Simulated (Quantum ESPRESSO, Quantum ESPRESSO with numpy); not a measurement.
## YSb (invented, zincblende type): Seebeck coefficient, 600 K against p-type doping, fitted and tested on a withheld row

System: YSb (invented, zincblende type), 1 Y and 1 Sb in the cell, space group F-43m. Cell as run: a = 4.914, b = 4.914, c = 4.914 Å, angles 60.0, 60.0, 60.0°, 2 atoms. From the study “Band extrema and thermoelectric coefficients of YSb (invented, zincblende type)”.

Method: DFT PBE, scalar-relativistic, plane waves, SSSP efficiency pseudopotentials (Quantum ESPRESSO 7.5). Settings shared by all rows: cutoff 45 Ry. Semilocal functionals usually give gaps that are too small, and light masses that are too light along with them. Spin–orbit coupling is left out, which can shift and split bands of the heavier elements. The structure was built on a prototype and is not known to exist; its stability against other structures was not tested.

Mean of the diagonal.

Results; the value marked ? is withheld:

```
p-type doping (cm⁻³)  Seebeck coefficient, 600 K (μV/K)
            1.000e17                             1044.6
            1.000e18                              846.7
            3.000e18                              752.0
            1.000e19                              648.3
            3.000e19                              553.7
            1.000e20                                  ?
            3.000e20                              356.3
            1.000e21                              254.9
```

Q: Fit the rows given and predict the Seebeck coefficient, 600 K at p-type doping = 1.000e20 cm⁻³.

**Law.** For a non-degenerate semiconductor the Seebeck coefficient moves by (k/e) ln 10 = 198 μV/K for each decade of carriers, a straight line in log10 n. Only rows with |S| over 200 μV/K (a picked bound, near the onset of degeneracy) and past any maximum of |S| are used. In symbols, S = c0 + c1 log10 n, with Seebeck coefficient, 600 K in μV/K.

**Fit.** Least squares on 7 rows: the means are 19.0616 for log10 n and 636.643 for the value; the sums about the means are Sxx = 11.656 and Sxy = -2303.42. So c1 = Sxy/Sxx = -197.616 and c0 = 636.643 − c1 × 19.0616 = 4403.51.

```
p-type doping (cm⁻³)  log10 n  computed      fit  computed − fit
            1.000e17       17    1044.6  1044.04            0.56
            1.000e18       18     846.7   846.42            0.28
            3.000e18   18.477     752.0   752.16           -0.16
            1.000e19       19     648.3   648.81           -0.51
            3.000e19   19.477     553.7   554.54           -0.84
            3.000e20   20.477     356.3   356.93           -0.63
            1.000e21       21     254.9   253.57            1.33
```

The slope is -198 μV/K a decade, 100 % of the non-degenerate 198.

**Prediction.** At p-type doping = 1.000e20 cm⁻³, log10 n = 20, so the law predicts 451.19 μV/K. The computed value is 450.2 μV/K, 0.99 below the prediction (0.2 % of it). The row lies between fitted rows, so this is an interpolation. The miss is 1.4 times the rms residual of the fit, 0.71.

Wall times in the study that this comes from, which may hold more runs than are used here (Quantum ESPRESSO's pw.x, PBE, YSb, 2 atoms, cutoff 45 Ry), all on 4 MPI ranks of AMD EPYC 9R45 (Zen 5), shared host:

| run | k-mesh | dense mesh | runs | wall time |
| --- | --- | --- | --- | --- |
| SCF | 4×4×4 | – | 1 | 6.5 s |
| cell relaxation | 6×6×6 | – | 1 | 58 s |
| SCF | 6×6×6 | – | 1 | 7.1 s |
| states at fixed density | 16×16×16 | 16×16×16 | 1 | 8 s |
| bands at fixed density | – | – | 2 | 4.2 to 6.5 s each |

Each time is that of one step. Some steps read the files of earlier runs, which need not all be listed here.

[Launcher and loader lines and one remark on files are left out of these logs.]

[Logs are printed without paths, hosts, clocks, repeated set-up lines and the standing remarks that a program may print on its own settings, such as how far it seeks lower states.]

[Hosts, paths, dates, database ids (printed as entryN), source tags and the programs' standing remarks are cut or masked in the printed files.]
